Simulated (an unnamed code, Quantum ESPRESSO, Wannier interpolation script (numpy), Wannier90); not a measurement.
# Berry curvature and Hall response of 2H MoI2 monolayer

How large a transverse current does the Berry curvature of 2H MoI2 monolayer drive, and how does it follow the filling?

Calculated with the unnamed code; PBE with U = 1 eV on Mo, plane waves, spinors with spin–orbit coupling; Wannier interpolation.

## 1. Starting point

The cell holds 3 atoms: 1 Mo and 2 I. Cell: a = 3.733 Å, b = 3.733 Å, c = 16.790 Å, α = 90.0°, β = 90.0°, γ = 120.0°. own sheet built from covalent radii, 13 A of vacuum; start for a relaxation. Vacuum lies along c.

 

## 2. Coarse relaxation

The built sheet is only a guess, so atoms and in-plane cell are relaxed first, cheaply: no spin–orbit coupling and a coarse mesh. The height of the cell is held.

The input, input.yaml:

```yaml
crystal:
  lattice:
    - [3.73282, 0.0, 0.0]
    - [-1.86641, 3.232717, 0.0]
    - [0.0, 0.0, 16.79]
  atoms:
    - { symbol: Mo, position: [0.0, 0.0, 0.5], spin: 2.0 }
    - { symbol: I, position: [0.33333333, 0.66666667, 0.6130103] }
    - { symbol: I, position: [0.33333333, 0.66666667, 0.3869897] }
magnetization:
  spin_polarized: true
kpoints:
  mp_grid: { grid: [5, 5, 1] }
scf:
  occupations: { method: fermi_dirac, width: 0.05 }
  max_iter: 100
hamiltonian:
  xc: pbe
  hubbard: { sites: [{ species: Mo, l: d, u_eff: 1.0 }] }
relax:
  adjacent_minimum: "off"
  f_tol: 0.05
  max_steps: 40
  cell: { fix: [c, alpha, beta] }
```

On the command line:

```
dft run input.yaml --threads 4 --pin off --max-ram 10240MiB --backend cpu --events-out ev --progress --plain --runs-dir out
```

Numbers of over 12 decimals in the logs are rounded to 6 here.

The program printed:

```text
Mo: projections on atomic orbitals take those of the free atom [Ar 3d10] 4s2 4p6 4d5 5s1, of charge +0.00 (hamiltonian.pseudopotentials.projection_atoms); the dataset's partial waves leave at most 6.0e-6 of an orbital's norm unspanned inside its sphere
[...]
cell:  # Å, volume = 216.0380 Å³
    - [3.854556, 0, 0.0]
    - [-1.927278, 3.338144, 0.0]
    - [0.0, 0.0, 16.79]
  atoms:
    - { symbol: Mo, position: [3.7007434429898756e-17, 3.2895496857430804e-17, 0.500000] }
    - { symbol: I, position: [0.333333, 0.666667, 0.606399] }
    - { symbol: I, position: [0.333333, 0.666667, 0.393601] }
[key lines of the parts left out:]
SCF converged after 10 iterations
Magnetization: 2.0003 μB (25.0002 up, 22.9998 down)
Free energy (F): -19979.790520 eV
Fermi energy:    2.299038 eV
P = ⅓ Tr σ = 0.0051 GPa (0.051 kbar)
```

Run time: 12 s. Hardware: 4 threads of Arm Neoverse V1, shared host; peak memory 0.55 GiB; 44 s of CPU time.

Step by step:

| step | energy less that of the first step (eV) | largest force component (eV/Å) | pressure (GPa) | volume (Å³) |
| --- | --- | --- | --- | --- |
| 1 | 0.0000 | 0.4725 | 0.03 | 202.61 |
| 2 | -0.0323 | 0.6830 | 0.83 | 218.49 |
| 3 | -0.0831 | 0.0313 | 0.07 | 214.03 |
| 4 | -0.0842 | 0.0019 | 0.04 | 215.46 |
| 5 | -0.0843 | 0.0031 | 0.01 | 216.04 |
| 6* | -0.0850 | 0.0030 | 0.01 | 216.04 |

Relaxation steps marked * repeat the geometry before them on a plane-wave basis chosen anew for their cell, so energy and pressure can jump there.

Forces are held to the 12 operations that the run works with; a distortion that breaks them can't arise in this run.

| cell as run | before | after | change |
| --- | --- | --- | --- |
| a (Å) | 3.733 | 3.855 | +3.3 % |
| b (Å) | 3.733 | 3.855 | +3.3 % |

The atoms that moved most (Å, along periodic axes as changes of fractional coordinates times the final cell, across vacuum about the mean position):

| atom | dx | dy | dz | length |
| --- | --- | --- | --- | --- |
| I2 | 0.000 | 0.000 | -0.111 | 0.111 |
| I3 | 0.000 | 0.000 | 0.111 | 0.111 |

The relaxed structure:

```cif
data_structure
_symmetry_space_group_name_H-M 'P 1'
_symmetry_Int_Tables_number 1
_cell_length_a 3.8546
_cell_length_b 3.8546
_cell_length_c 16.7900
_cell_angle_alpha 90.000
_cell_angle_beta 90.000
_cell_angle_gamma 120.000
_cell_volume 216.04
loop_
_atom_site_label
_atom_site_type_symbol
_atom_site_fract_x
_atom_site_fract_y
_atom_site_fract_z
_atom_site_occupancy
Mo1 Mo 0.00000 0.00000 0.50000 1
I2 I 0.33333 0.66667 0.60640 1
I3 I 0.33333 0.66667 0.39360 1
```

## 3. Relaxation

A finer mesh and a tighter force limit carry the relaxation on; a new start also renews the basis for the changed cell.

input.yaml, the sections that differ from step 2:

```yaml
crystal:
  lattice:
    - [3.854556191, 0.0, 0.0]
    - [-1.9272780955, 3.3381435817, 0.0]
    - [0.0, 0.0, 16.79]
  atoms:
    - { symbol: Mo, position: [0.0, 0.0, 0.5], spin: 2.0 }
    - { symbol: I, position: [0.3333333333, 0.6666666667, 0.606398599] }
    - { symbol: I, position: [0.3333333333, 0.6666666667, 0.393601401] }
kpoints:
  mp_grid: { grid: [7, 7, 1] }
relax:
  adjacent_minimum: "off"
  f_tol: 0.01
  max_steps: 60
  cell: { fix: [c, alpha, beta] }
# magnetization, scf, hamiltonian: as in step 2
```

The program printed:

```text
[...]
Crystal: 3 atoms, lattice volume = 216.038 Å³
Basis set: ecut = 420 eV, 4209 PW (Γ), exchange–correlation on 54×54×240 points (8 copies of the dense FFT grid, shifted against one another)
Bands: 30, of which v1, the nominal top of the filled ones, is band 24 counted from 1 (23 counted from 0)
Symmetry: 12 space group operations
[...]
--- Relaxed structure (1 steps of the walk, 1 accepted, 1 SCFs on fresh bases) ---
[...]
cell:  # Å, volume = 216.0380 Å³
    - [3.854556, 0.0, 0.0]
    - [-1.927278, 3.338144, 0.0]
    - [0.0, 0.0, 16.79]
  atoms:
    - { symbol: Mo, position: [0.0, -2.8783559898885975e-17, 0.5] }
    - { symbol: I, position: [0.333333, 0.666667, 0.606398599] }
    - { symbol: I, position: [0.333333, 0.666667, 0.393601401] }
[key lines of the parts left out:]
SCF converged after 7 iterations
Magnetization: 2.0083 μB (25.0041 up, 22.9959 down)
Free energy (F): -19979.792363 eV
Fermi energy:    2.268076 eV
P = ⅓ Tr σ = -0.0125 GPa (-0.125 kbar)
```

Elapsed: 7 s, on 4 threads; peak memory 0.58 GiB.

Little changed from the start: no atom moved by 0.005 Å and no cell edge by 0.1 %.

The relaxations use PAW potentials, the runs below norm-conserving ones.

## 4. Self-consistent run

Anomalous and spin Hall currents need spin–orbit coupling here, so the states are spinors from the start. The run fixes the density and the energy scale for the windows of the Wannier step. With the coupling on, the direction of the moments lowers the symmetry and decides which components may be finite. A path through the zone is solved too, as a test for the model.

Starting order: parallel moments, majority spin along (0.00, 0.00, 1.00).

The input, input.yaml:

```yaml
crystal:
  lattice:
    - [3.854556191, 0.0, 0.0]
    - [-1.9272780955, 3.3381435817, 0.0]
    - [0.0, 0.0, 16.79]
  atoms:
    - { symbol: Mo, position: [0.0, 0.0, 0.5], spin: 2.0, spin_axis: [0.0, 0.0, 1.0] }
    - { symbol: I, position: [0.3333333333, 0.6666666667, 0.606398599] }
    - { symbol: I, position: [0.3333333333, 0.6666666667, 0.393601401] }
kpoints:
  mp_grid: { grid: [6, 6, 1] }
  band_path:
    path:
      - [0.0, 0.0, 0.0]
      - [0.5, 0.0, 0.0]
      - [0.3333333333, 0.3333333333, 0.0]
      - [0.0, 0.0, 0.0]
    npoints: 15
scf:
  occupations: { method: fermi_dirac, width: 0.05 }
  n_extra_bands: 10
  max_iter: 120
hamiltonian:
  xc: pbe
  pseudopotentials: { kind: nc_fr }
  hubbard: { sites: [{ species: Mo, l: d, u_eff: 1.0 }] }
magnetization:
  noncollinear: true
  spin_orbit: true
basis:
  ecutwfc: 870.0
output:
  write_bands: true
  eigenvalues: true
checkpoint:
  write: ck
```

The program printed:

```text
Warning: basis.ecutwfc = 870 eV is below the records' recommended 1088.45545 eV, and the density's cutoff is lower with it unless basis.ecutrho_ratio is high enough to keep the records' density cutoff: compare with a run at a higher cutoff
[...]
Crystal: 3 atoms, lattice volume = 216.038 Å³
Basis set: ecut = 870 eV, 12669 PW (Γ)
Bands: 38, of which v1, the nominal top of the filled ones, is band 28 counted from 1 (27 counted from 0)
Symmetry: 6 space group operations + 6 with time reversal
[...]
k-points: 10 of 36 (time reversal used)
Projection manifold: j_resolved (fully-relativistic pseudo-atomic orbitals)
[...]
Starting moments: Σ|m| = 2 μB on 1 of 3 sites
[...]
SCF iter   1: F=—  HF=-2614.691158 eV  |F-HF|=—  |Δ(HF+E_count)|=         —  Δρ=2.48e-2  dr2=1.02e0  dr2_m=3.03e-1  ethr=3.10e-3  |M|=2.00e0 ∫|m|=2.03e0 μB  |m|>n=9.2e-2 m-floor=9.2e-2 τ_xc=0.0e0 mc-row=9.2e-2  β_m=0.30  ⟨swp⟩=15.4  Hψ=2754  notcnv=0
[...]
SCF iter  15: F=-2614.805256 eV  HF=-2614.805256 eV  |F-HF|=1.59e-9  |Δ(HF+E_count)|=   1.33e-7  Δρ=1.43e-6  dr2=3.50e-9  dr2_m=3.01e-9  ethr=6.55e-11  |M|=2.10e0 ∫|m|=2.17e0 μB  |m|>n=0.0e0 m-floor=0.0e0 τ_xc=1.1e-2 mc-row=0.0e0  ⟨swp⟩=4.9  Hψ=1385  notcnv=0
SCF 1 converged in 15 iterations: F = -2614.805256 eV  dr2 = 3.50e-9
NSCF: frozen V_eff on 46 k-points
SCF converged after 15 iterations
Magnetization: |M| = 2.1021 μB,  M = (+0.0000, +0.0000, +2.1021) μB
Absolute magnetization: 2.1729 μB (∫|m|)
  site 0: m = (-0.0000, -0.0000, +1.7159) μB, |m| = 1.7159 μB  (R = 1.18 Å)
  site 1: m = (+0.0000, +0.0000, +0.0135) μB, |m| = 0.0135 μB  (R = 1.18 Å)
  site 2: m = (+0.0000, -0.0000, +0.0135) μB, |m| = 0.0135 μB  (R = 1.18 Å)
Free energy (F): -2614.805256 eV
[...]
Internal energy: -2614.793568 eV  (E = F + TS)
E sigma→0 (E₀):  -2614.799412 eV
Entropy (-TS):   -0.011688 eV (-3.896 meV/atom)
Fermi energy:    1.533216 eV
[...]
--- Hubbard shell moments (per corrected site; Tr N, ν in electrons; μ in μ_B) ---
  shell 0: Tr N=5.3771  μ_S=(+0.0000, +0.0000, +1.9762)  μ_L=(+0.0000, -0.0000, +0.0410)  μ=(+0.0000, -0.0000, +2.0172)  ν=0.0699 along (-0.000, -0.000, +1.000)
--- Band table (eV; the first three rows and the last of 10) ---
  k-point 0: bands = [... 24 lower, -0.2845, 1.0202, 1.3321, 1.4677, 1.6895, 1.8819, 2.2689, 2.5664, ... 6 higher]
  k-point 1: bands = [... 24 lower, -0.5201, 0.9596, 1.0787, 1.2796, 1.5410, 2.0541, 2.3681, 2.6189, ... 6 higher]
  k-point 2: bands = [... 24 lower, -0.8356, 0.7015, 0.8393, 1.0118, 2.0930, 2.4913, 2.6650, 2.8772, ... 6 higher]
  k-point 9: bands = [... 24 lower, -0.3941, 0.3278, 1.6744, 1.8224, 1.9898, 2.1020, 2.7400, 2.9511, ... 6 higher]
Occupation matrices written to <dir>
```

It took 79 s on 4 threads; peak memory 2.7 GiB; 5.2 min of CPU time.

Read from the output:

* Fermi energy: 1.533 eV
* magnetization: 2.102 μB

Spin moment about the atom, smooth weight 0.5 Å wide by atom:

| atom | x (μB) | y (μB) | z (μB) | size |
| --- | --- | --- | --- | --- |
| Mo1 | 0.00 | 0.00 | 1.44 | 1.44 |
| I2 | 0.00 | 0.00 | 0.02 | 0.02 |
| I3 | 0.00 | 0.00 | 0.02 | 0.02 |

The run ends ferromagnetic, in the typed pattern.

The cutoff lies under the one recommended for these potentials, to save time; total energies need not be converged at it.

## 5. Topological invariants

The run restarts from the converged density, follows the filled states over planes of the zone, and reads parities where the symmetry of the state allows it.

input.yaml, the sections that differ from step 4:

```yaml
kpoints:
  mp_grid: { grid: [6, 6, 1] }
checkpoint:
  read: ck
output:
  topological_invariants: true
# crystal, scf, hamiltonian, magnetization, basis: as in step 4
```

The program printed:

```text
[...]
Crystal: 3 atoms, lattice volume = 216.038 Å³
Basis set: ecut = 870 eV, 12669 PW (Γ)
Bands: 38, of which v1, the nominal top of the filled ones, is band 28 counted from 1 (27 counted from 0)
Symmetry: 6 space group operations + 6 with time reversal
[...]
k-points: 10 of 36 (time reversal used)
[...]
smallest direct gap kept (no minimum is searched for): 2.96e-4 eV, known to 1.6e-3 eV, at k = (0.9583, 0.9167, 0.0000) in reciprocal vectors
  plane       C
  k3 = 0      –   in a cell that reaches it, or an image of one, bands 28 and 29 are not found separated: smallest gap kept 2.96e-4 eV, known to 1.6e-3 eV, at k = (0.9583, 0.9167, 0.0000) in reciprocal vectors
[key lines of the parts left out:]
Converged-ψ floor refinement (derivative, response, wavefunction or occupation consumer): ⟨swp⟩=8.8  Hψ=1935  notcnv=0
SCF converged after 3 iterations
Magnetization: |M| = 2.1021 μB,  M = (+0.0000, +0.0000, +2.1021) μB
Free energy (F): -2614.805256 eV
Fermi energy:    1.533241 eV
```

The job ended after 78 s (4 threads; peak memory 2.7 GiB).

Planes of the zone:

| normal | place | result |
| --- | --- | --- |
| b3 | centre | bands touch or are unresolved |

The lowest 28 bands and the next ones touch, or come too close for this mesh to tell, so no index of the whole zone is read.

## 6. The Wannier set

The dense sums are done on a tight-binding model made from this coarse mesh. The frozen window covers the Fermi energy, where the model has to be best; the outer window reaches high to give the trial orbitals states to project on.

Trial orbitals: Mo 5s, Mo 4d, I 5s and I 5p (28 spinor functions). The windows are counted from the Fermi energy of the run before: outer to 10.0 eV above it, frozen to 2.1 eV.

input.yaml, as its differences from that of step 5:

```diff
@@ -26,3 +26,12 @@
   read: ck
+  post_process_only: true
 output:
-  topological_invariants: true
+  wannier:
+    kmesh: [4, 4, 1]
+    projections:
+      - { species: Mo, l: s, shell: 5 }
+      - { species: Mo, l: d, shell: 4 }
+      - { species: I, l: s, shell: 5 }
+      - { species: I, l: p, shell: 5 }
+    seedname: w
+    disentanglement: { window: [-13.5, 11.53], frozen_window: [-13.5, 3.62] }
```

The program printed:

```text
[...]
davidson cushion auto → off  (block headroom 10 ≥ Hubbard manifold empty extent 5; pin scf.eigensolver.cushion to override)
Crystal: 3 atoms, lattice volume = 216.038 Å³
Basis set: ecut = 870 eV, 12669 PW (Γ)
Bands: 38, of which v1, the nominal top of the filled ones, is band 28 counted from 1 (27 counted from 0)
Symmetry: 6 space group operations + 6 with time reversal
[...]
k-points: 10 of 36 (time reversal used)
Projection manifold: j_resolved (fully-relativistic pseudo-atomic orbitals)
[...]
SCF 1: post-processed at a frozen density
[...]
WARN: eigensolver did not converge (k=0): 4 band(s) unlocked after 20 sweeps at ethr=1.56e-12 eV (storage-precision floor; scheduled 1.00e-12 eV) (lowest unlocked band 34, counted from 0; max residual 2.97e-1 eV among the unlocked bands, 2.97e-1 eV over every band; other slots of this pass that fall short are told together in one closing line; warning suppressed until the next SCF loop or pass starts)
WARN: eigensolver did not converge in 7 slots of this pass, the one above among them; of largest residual over every band (k=0): 4 band(s) unlocked (lowest unlocked band 34, counted from 0; max residual 2.97e-1 eV among the unlocked bands, 2.97e-1 eV over every band); of lowest unlocked band (k=0): band 34
the Wannier pass solved 7 of the 16 points of its mesh, and has the states at the others by symmetry: states obtained by the crystal's operations at points that were solved too leave a residual of 3.52e-13 eV (read by the count's bands and the next), within 1.11e-5 eV
[...]
post-processed at a frozen density (a non-self-consistent diagonalisation pass)
Frozen density: held to its close (this run's Kohn–Sham map moves it by 1.001 times the closing residual that it is held to, a close tighter than 2.5e-8 e/Å³ being held as that figure; up to 4 times is held)
Magnetization: |M| = 2.1021 μB,  M = (+0.0000, -0.0000, +2.1021) μB
Absolute magnetization: 2.1729 μB (∫|m|)
  site 0: m = (-0.0000, -0.0000, +1.7159) μB, |m| = 1.7159 μB  (R = 1.18 Å)
  site 1: m = (-0.0000, +0.0000, +0.0135) μB, |m| = 0.0135 μB  (R = 1.18 Å)
  site 2: m = (+0.0000, -0.0000, +0.0135) μB, |m| = 0.0135 μB  (R = 1.18 Å)
Free energy (F): -2614.805256 eV
[...]
Internal energy: -2614.793568 eV  (E = F + TS)
E sigma→0 (E₀):  -2614.799412 eV
Entropy (-TS):   -0.011688 eV (-3.896 meV/atom)
Fermi energy:    1.533216 eV
[...]
--- Hubbard shell moments (per corrected site; Tr N, ν in electrons; μ in μ_B) ---
[...]
--- Band table (eV; the first three rows and the last of 10) ---
  k-point 0: bands = [... 24 lower, -0.2845, 1.0202, 1.3321, 1.4677, 1.6895, 1.8819, 2.2689, 2.5664, ... 6 higher]
  k-point 1: bands = [... 24 lower, -0.5201, 0.9596, 1.0787, 1.2796, 1.5410, 2.0541, 2.3681, 2.6189, ... 6 higher]
  k-point 2: bands = [... 24 lower, -0.8356, 0.7015, 0.8393, 1.0118, 2.0930, 2.4913, 2.6650, 2.8772, ... 6 higher]
  k-point 9: bands = [... 24 lower, -0.3941, 0.3278, 1.6744, 1.8224, 1.9898, 2.1020, 2.7400, 2.9511, ... 6 higher]
```

Wall time 2.1 min (4 threads); peak memory 2.6 GiB.

The run warns that some states missed the solver's threshold; the test on the path below shows whether that reached the model.

The run wrote the overlaps, projections and energies for the next step.

(Part 1 of 2 ends here.)

[Logs and program files are shortened in this print: banners, set-up blocks, solver, clock and traceback lines can be left out without a mark of their own.]

[Logs are printed without paths, hosts, clocks, repeated set-up lines and the standing remarks that a program may print on its own settings, such as how far it seeks lower states.]

[Hosts, paths, dates, database ids (printed as entryN), source tags and the programs' standing remarks are cut or masked in the printed files.]

[Where a cell is said to come from a database of computed structures, the database is the Materials Project.]

[Lattice constants of own cells that a recipe calls measured were typed without a cited source.]

[This study's Quantum ESPRESSO runs used version 7.5.]
